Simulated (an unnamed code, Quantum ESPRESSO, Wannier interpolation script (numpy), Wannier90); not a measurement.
# Berry curvature and Hall response of free-standing triangular Os monolayer, spacing 2.904 A, part 2 of 2

Wanted: a Wannier model of free-standing triangular Os monolayer, spacing 2.904 A with spin–orbit coupling, checked against the run, and its Hall response.

unnamed code; PBE, plane waves, spinors with spin–orbit coupling; Wannier interpolation.

So far. Step 2 (SCF on spinors): The run ends ferromagnetic, in the typed pattern.

## 4. Berry-phase sums

Level of this step: Wannier interpolation of PBE plane-wave DFT on spinors with spin-orbit coupling, norm-conserving fully relativistic potentials; rigid bands, intrinsic parts; majority spin along the axis (Wannier interpolation script (numpy)).

Now the model is summed over the zone. Several meshes show the convergence; the finer ones use the symmetry of the state to skip equivalent points.

A script picks the subspace from the projections, lowers the spread by a short descent, and takes spin and orbital operators from the orthonormalised projections. Pairs of states closer than 0.02 eV are damped in the spin and orbital sums (the key broadening serves the optics alone). Meshes are rounded to multiples of the Wannier mesh, and the results are averaged over the point group, which imposes its zeros and equalities. The tops of the windows are set anew from the energies on the Wannier mesh. The cell holds 14.0 Å along the normal, vacuum included. Logs give S/cm of that cell; tables and results give the sheet's conductance, and components with a current or field along the normal have no meaning. The axis is that of the majority spin, which the programs print as a positive magnetization.

The input, berry.in:

```
seed = w
model = projections
fermi_energy = -1.05306
temperature = 200
threads = 2
electrons = 8
moments = -0.000 -0.000 1.208
meshes = 65 65 1  140 140 1  210 210 1
reduce_mesh = true
outer_window = -7.58 36.92
frozen_window = -7.58 1.95
subspace_iterations = 15
spread_steps = 150
start = atomic
broadening = 0.2
plane = -0.5 -0.5 -0.0  1 0 0  0 1 0
plane_points = 61
node_window = 0.2
node_mesh = 14
tight_binding_limit = true
bands_file = bands.tsv
path = 0 0 0  0.49999998 2.26e-08 0  0.33333332 0.33333337 0  0 0 0
check_window = 1.5
```

Run with:

```bash
$ python berry.py berry.in
```

What it wrote:

```text
Wannier interpolation of Berry-phase quantities

 bands 138, functions 18, k-points 25 (5 5 1), neighbours 8
 states in the outer window: 105 to 129; frozen: 10 to 14
 subspace: Omega_I = 16.1010 A^2 after 15 iterations; least singular value of the projections 9.39e-02; spread descent 25 steps; share on the trial orbitals 0.9397
 total spread 27.0248 A^2
   n      centre (A)                     spread (A^2)
   1    0.0000    0.0000    7.0000     1.8826
   2    0.0000    0.0000    7.0000     1.9181
   3    0.0000    0.0000    7.0000     2.2360
   4    0.0000    0.0000    7.0000     2.3106
   5    0.0000    0.0000    7.0000     2.0977
   6    0.0000    0.0000    7.0000     2.1330
[...]
sums are averaged over 24 operations of the point group (12 with time reversal)
 Fermi level of the model for 8 electrons at 200 K: -1.0745 eV (-21 meV from the typed one)

 bands on the path within 1.5 eV of the Fermi level: miss against the run's own, r.m.s. 31.7 meV, largest 241 meV (557 levels)
 model ready after 3 s

 anomalous Hall conductivity at the Fermi level (S/cm)
   mesh            T = 0: yz          zx          xy    |  T: yz          zx          xy       seconds   points summed
   65   65    1          0.0         0.0      -336.9  |         0.0         0.0      -333.9       1.1      4225
  140  140    1          0.0         0.0      -331.4  |         0.0         0.0      -332.3       0.6      2000
  210  210    1          0.0         0.0      -334.1  |         0.0         0.0      -332.0       1.1      4225
 mesh 65 65 1: spin Hall z:xy x:yz y:zx      90.8       0.4      25.4; orbital    1280.4    -190.8     434.8; Nernst   0.000   0.000   0.032
 mesh 140 140 1: spin Hall z:xy x:yz y:zx      90.8       0.5      25.5; orbital    1277.9    -191.1     434.9; Nernst   0.000   0.000   0.012
 mesh 210 210 1: spin Hall z:xy x:yz y:zx      90.7       0.5      25.6; orbital    1277.5    -191.1     434.7; Nernst   0.000   0.000   0.015
 without the off-diagonal position elements, mesh 140 140 1, at T:         0.0         0.0      -332.2
 largest part removed by the averaging on the shifted mesh 65 65 1 (noise of model and mesh): ahc 0, shc 0, ohc 3

 at the Fermi level, T = 200 K: states below 8.000, density of states 1.080 /eV a cell
 anomalous Nernst conductivity yz zx xy (A/(m K)):     0.000     0.000     0.015
 plasma energies xx yy zz (eV):    4.575    4.575    0.000
 spin moment of the model (muB):    0.000    0.000    1.542
 orbital moment about the atoms (muB):   0.0000   0.0000   0.2416
 spin Hall conductivity ((hbar/e) S/cm); rows current, columns field
   x         0.0        0.0        0.0
             0.0        0.0        0.5
             0.0      -25.6        0.0
   y         0.0        0.0       -0.5
             0.0        0.0        0.0
            25.6        0.0        0.0
   z         0.0       90.7        0.0
           -90.7        0.0        0.0
             0.0        0.0        0.0
 orbital (atom-centred) Hall conductivity ((hbar/e) S/cm); rows current, columns field
   x         0.0        0.0        0.0
             0.0        0.0     -191.1
             0.0     -434.7        0.0
   y         0.0        0.0      191.1
             0.0        0.0        0.0
           434.7        0.0        0.0
   z         0.0     1277.5        0.0
         -1277.5        0.0        0.0
             0.0        0.0        0.0
[...]
curvature map on 61 x 61 points: largest |Omega| x y z (A^2)        0.0        0.0       15.8

 touching points of neighbouring bands within 0.2 eV: 5 found (0 s; the search isn't exhaustive)
    k (fractional)              lower band  E-EF (eV)  Chern number
   0.0222   0.1397   0.0000        9      -0.118 line or unresolved
   0.1383   0.0242   0.0000        9      -0.117 line or unresolved
   0.1601  -0.1427   0.0000        9      -0.119 line or unresolved
  -0.1438   0.1595   0.0000        9      -0.120 line or unresolved
   0.0719   0.1001   0.0000        9      -0.096 line or unresolved

 done after 7 s
```

Run time: 7.4 s. Hardware: 2 threads of Arm Neoverse V2, shared host; peak memory 0.33 GiB; 11 s of CPU time.

The model's spin moment lies too far from the self-consistent one (limit: 5 % plus 0.06 μB), so its sums are not taken as properties.

Read from the output:

```yaml
least_singular_value_of_the_projections: 0.09389
miss_along_the_path_near_the_fermi_energy_r_m_s: 0.03169 eV
miss_along_the_path_near_the_fermi_energy_largest: 0.2408 eV
```

## 5. The same on the program's own minimised functions

The Hall conductivity doesn't hang on the choice of functions if both span the same states, so a second set is a check.

The input, berry.in:

```
seed = w
model = tb_file
fermi_energy = -1.05306
temperature = 200
threads = 2
electrons = 8
moments = -0.000 -0.000 1.208
meshes = 65 65 1  140 140 1
all_quantities = false
reduce_mesh = true
bands_file = bands.tsv
path = 0 0 0  0.49999998 2.26e-08 0  0.33333332 0.33333337 0  0 0 0
check_window = 1.5
```

Run with:

```bash
$ python berry.py berry.in
```

What it wrote:

```text
Wannier interpolation of Berry-phase quantities

 model read from w_tb: 18 functions, 31 lattice vectors, mesh 5 5 1
 total spread 21.1879 A^2
   n      centre (A)                     spread (A^2)
   1    0.5451   -0.0562    6.4156     1.3016
   2    0.5620   -0.0313    6.4131     1.2581
   3    0.3214    0.4440    7.5838     1.3014
   4    0.3082    0.4710    7.5870     1.2581
   5   -0.3214   -0.4440    6.4161     1.3015
   6   -0.3081   -0.4713    6.4136     1.2580
[...]
sums are averaged over 24 operations of the point group (12 with time reversal)
 Fermi level of the model for 8 electrons at 200 K: -1.0299 eV (+23 meV from the typed one)

 bands on the path within 1.5 eV of the Fermi level: miss against the run's own, r.m.s. 34.6 meV, largest 338 meV (566 levels)
 model ready after 0 s

 anomalous Hall conductivity at the Fermi level (S/cm)
   mesh            T = 0: yz          zx          xy    |  T: yz          zx          xy       seconds   points summed
   65   65    1          0.0         0.0      -308.1  |         0.0         0.0      -305.4       0.5      4225
  140  140    1          0.0         0.0      -307.1  |         0.0         0.0      -304.4       0.3      2000
 largest part removed by the averaging on the shifted mesh 65 65 1 (noise of model and mesh): ahc 0

 at the Fermi level, T = 200 K: states below 8.001, density of states 1.105 /eV a cell
 anomalous Nernst conductivity yz zx xy (A/(m K)):     0.000     0.000     0.135

[...]
done after 1 s
```

Run time: 1.3 s. Hardware: 2 threads; peak memory 0.08 GiB; 2 s of CPU time.

Numbers from this step:

```
miss along the path near the Fermi energy, r.m.s. : 0.03463 eV
total spread                                      : 21.19 Å²
```

On the same mesh the Hall value goes from -1.20 to -1.10 e²/h, a change of 8.4 %. The Nernst value goes from 0.017 to 0.19 nA/K.

## 6. A variant

One choice of the model is changed to see whether the results hang on it: another start of the spread descent.

The input, berry.in:

```
seed = w
model = projections
fermi_energy = -1.05306
temperature = 200
threads = 2
electrons = 8
moments = -0.000 -0.000 1.208
meshes = 65 65 1  140 140 1
reduce_mesh = true
outer_window = -7.58 36.92
frozen_window = -7.58 1.95
subspace_iterations = 15
spread_steps = 150
broadening = 0.2
start = sp3
bands_file = bands.tsv
path = 0 0 0  0.49999998 2.26e-08 0  0.33333332 0.33333337 0  0 0 0
check_window = 1.5
```

Run with:

```bash
$ python berry.py berry.in
```

What it wrote:

```text
Wannier interpolation of Berry-phase quantities

 bands 138, functions 18, k-points 25 (5 5 1), neighbours 8
 states in the outer window: 105 to 129; frozen: 10 to 14
 subspace: Omega_I = 16.1010 A^2 after 15 iterations; least singular value of the projections 9.39e-02; spread descent 150 steps; share on the trial orbitals 0.9397
 total spread 20.2591 A^2
   n      centre (A)                     spread (A^2)
   1   -0.2864   -0.4380    6.4169     1.1574
   2   -0.3101   -0.4329    6.4121     1.1867
   3    0.5214   -0.0418    6.4189     1.1571
   4    0.5294   -0.0589    6.4122     1.1867
   5   -0.2010    0.4830    7.5886     1.1574
   6   -0.2169    0.4848    7.5928     1.1874
[...]
sums are averaged over 24 operations of the point group (12 with time reversal)
 Fermi level of the model for 8 electrons at 200 K: -1.0734 eV (-20 meV from the typed one)

 bands on the path within 1.5 eV of the Fermi level: miss against the run's own, r.m.s. 32.7 meV, largest 255 meV (558 levels)
 model ready after 4 s

 anomalous Hall conductivity at the Fermi level (S/cm)
   mesh            T = 0: yz          zx          xy    |  T: yz          zx          xy       seconds   points summed
   65   65    1          0.0         0.0      -334.2  |         0.0         0.0      -332.2       1.1      4225
  140  140    1          0.0         0.0      -329.5  |         0.0         0.0      -330.2       0.5      2000
 mesh 65 65 1: spin Hall z:xy x:yz y:zx      91.1       1.1      28.1; orbital    1276.8    -195.7     460.4; Nernst   0.000   0.000   0.029
 mesh 140 140 1: spin Hall z:xy x:yz y:zx      90.2       1.2      28.1; orbital    1274.4    -196.0     461.4; Nernst   0.000   0.000   0.011
 largest part removed by the averaging on the shifted mesh 65 65 1 (noise of model and mesh): ahc 0, shc 2, ohc 8

 at the Fermi level, T = 200 K: states below 8.002, density of states 1.080 /eV a cell
 anomalous Nernst conductivity yz zx xy (A/(m K)):     0.000     0.000     0.011
 plasma energies xx yy zz (eV):    4.621    4.621    0.000
 spin moment of the model (muB):    0.000    0.000    1.540
 orbital moment about the atoms (muB):   0.0000   0.0000   0.2407
 spin Hall conductivity ((hbar/e) S/cm); rows current, columns field
   x         0.0        0.0        0.0
             0.0        0.0        1.2
             0.0      -28.1        0.0
   y         0.0        0.0       -1.2
             0.0        0.0        0.0
            28.1        0.0        0.0
   z         0.0       90.2        0.0
           -90.2        0.0        0.0
             0.0        0.0        0.0
 orbital (atom-centred) Hall conductivity ((hbar/e) S/cm); rows current, columns field
   x         0.0        0.0        0.0
             0.0        0.0     -196.0
             0.0     -461.4        0.0
   y         0.0        0.0      196.0
             0.0        0.0        0.0
           461.4        0.0        0.0
   z         0.0     1274.4        0.0
         -1274.4        0.0        0.0
             0.0        0.0        0.0
[...]
done after 5 s
```

Run time: 5.8 s. Hardware: 2 threads; peak memory 0.33 GiB.

Read from the output:

- gauge-invariant spread: 16.10 Å²
- miss along the path near the Fermi energy, r.m.s.: 0.03271 eV
- miss along the path near the Fermi energy, largest: 0.2554 eV
- total spread: 20.26 Å²

On the same mesh the Hall value goes from -1.20 to -1.19 e²/h, a change of 0.61 %, so on this mesh it hardly hangs on this choice. The Nernst value goes from 0.017 to 0.016 nA/K.

## 7. Another try

One choice of the model is changed to see whether the results hang on it: a long subspace iteration.

Changes to berry.in since step 6:

```diff
@@ -11,6 +11,6 @@
 frozen_window = -7.58 1.95
-subspace_iterations = 15
 spread_steps = 150
+start = atomic
 broadening = 0.2
-start = sp3
+subspace_iterations = 120
 bands_file = bands.tsv
```

Run with:

```bash
$ python berry.py berry.in
```

What it wrote:

```text
Wannier interpolation of Berry-phase quantities

 bands 138, functions 18, k-points 25 (5 5 1), neighbours 8
 states in the outer window: 105 to 129; frozen: 10 to 14
 subspace: Omega_I = 16.0781 A^2 after 118 iterations; least singular value of the projections 9.35e-02; spread descent 150 steps; share on the trial orbitals 0.9357
 total spread 20.1996 A^2
   n      centre (A)                     spread (A^2)
   1   -0.4407   -0.2816    7.6034     1.1510
   2   -0.4723   -0.2568    6.3960     1.1825
   3   -0.4610   -0.2713    6.4062     1.1520
   4   -0.4737   -0.2595    7.5998     1.1826
   5    0.5094   -0.1503    7.5929     1.1535
   6    0.4942   -0.1888    6.3962     1.1849
[...]
sums are averaged over 24 operations of the point group (12 with time reversal)
 Fermi level of the model for 8 electrons at 200 K: -1.0777 eV (-25 meV from the typed one)

 bands on the path within 1.5 eV of the Fermi level: miss against the run's own, r.m.s. 37.0 meV, largest 299 meV (558 levels)
 model ready after 14 s

 anomalous Hall conductivity at the Fermi level (S/cm)
   mesh            T = 0: yz          zx          xy    |  T: yz          zx          xy       seconds   points summed
   65   65    1          0.0         0.0      -337.8  |         0.0         0.0      -332.6       1.1      4225
  140  140    1          0.0         0.0      -331.5  |         0.0         0.0      -330.0       0.6      2000
 mesh 65 65 1: spin Hall z:xy x:yz y:zx      90.7      -2.0      23.8; orbital    1277.4    -200.7     454.4; Nernst   0.000   0.000   0.034
 mesh 140 140 1: spin Hall z:xy x:yz y:zx      89.7      -1.9      23.3; orbital    1277.1    -200.7     457.3; Nernst   0.000   0.000   0.036
 largest part removed by the averaging on the shifted mesh 65 65 1 (noise of model and mesh): ahc 0, shc 3, ohc 9

 at the Fermi level, T = 200 K: states below 8.002, density of states 1.082 /eV a cell
 anomalous Nernst conductivity yz zx xy (A/(m K)):     0.000     0.000     0.036
 plasma energies xx yy zz (eV):    4.633    4.633    0.000
 spin moment of the model (muB):    0.000    0.000    1.540
 orbital moment about the atoms (muB):   0.0000   0.0000   0.2415
 spin Hall conductivity ((hbar/e) S/cm); rows current, columns field
   x         0.0        0.0        0.0
             0.0        0.0       -1.9
             0.0      -23.3        0.0
   y         0.0        0.0        1.9
             0.0        0.0        0.0
            23.3        0.0        0.0
   z         0.0       89.7        0.0
           -89.7        0.0        0.0
             0.0        0.0        0.0
 orbital (atom-centred) Hall conductivity ((hbar/e) S/cm); rows current, columns field
   x         0.0        0.0        0.0
             0.0        0.0     -200.7
             0.0     -457.3        0.0
   y         0.0        0.0      200.7
             0.0        0.0        0.0
           457.3        0.0        0.0
   z         0.0     1277.1        0.0
         -1277.1        0.0        0.0
             0.0        0.0        0.0
[...]
done after 16 s
```

Run time: 17 s. Hardware: 2 threads; peak memory 0.33 GiB.

This step gave:

```
gauge-invariant spread                             : 16.08 Å²
miss along the path near the Fermi energy, r.m.s.  : 0.03699 eV
miss along the path near the Fermi energy, largest : 0.2995 eV
total spread                                       : 20.20 Å²
```

On the same mesh the Hall value goes from -1.20 to -1.19 e²/h, a change of 0.69 %, so on this mesh it hardly hangs on this choice. The Nernst value goes from 0.017 to 0.050 nA/K.

## 8. Summary of results

```json
{
 "Hall conductivities": "none obtained"
}
```

No Hall value is taken from this chain: the model's moment is off, as told above.

[Logs and program files are shortened in this print: banners, set-up blocks, solver, clock and traceback lines can be left out without a mark of their own.]

[Logs are printed without paths, hosts, clocks, repeated set-up lines and the standing remarks that a program may print on its own settings, such as how far it seeks lower states.]

[Hosts, paths, dates, database ids (printed as entryN), source tags and the programs' standing remarks are cut or masked in the printed files.]

[Where a cell is said to come from a database of computed structures, the database is the Materials Project.]

[Lattice constants of own cells that a recipe calls measured were typed without a cited source.]

[This study's Quantum ESPRESSO runs used version 7.5.]
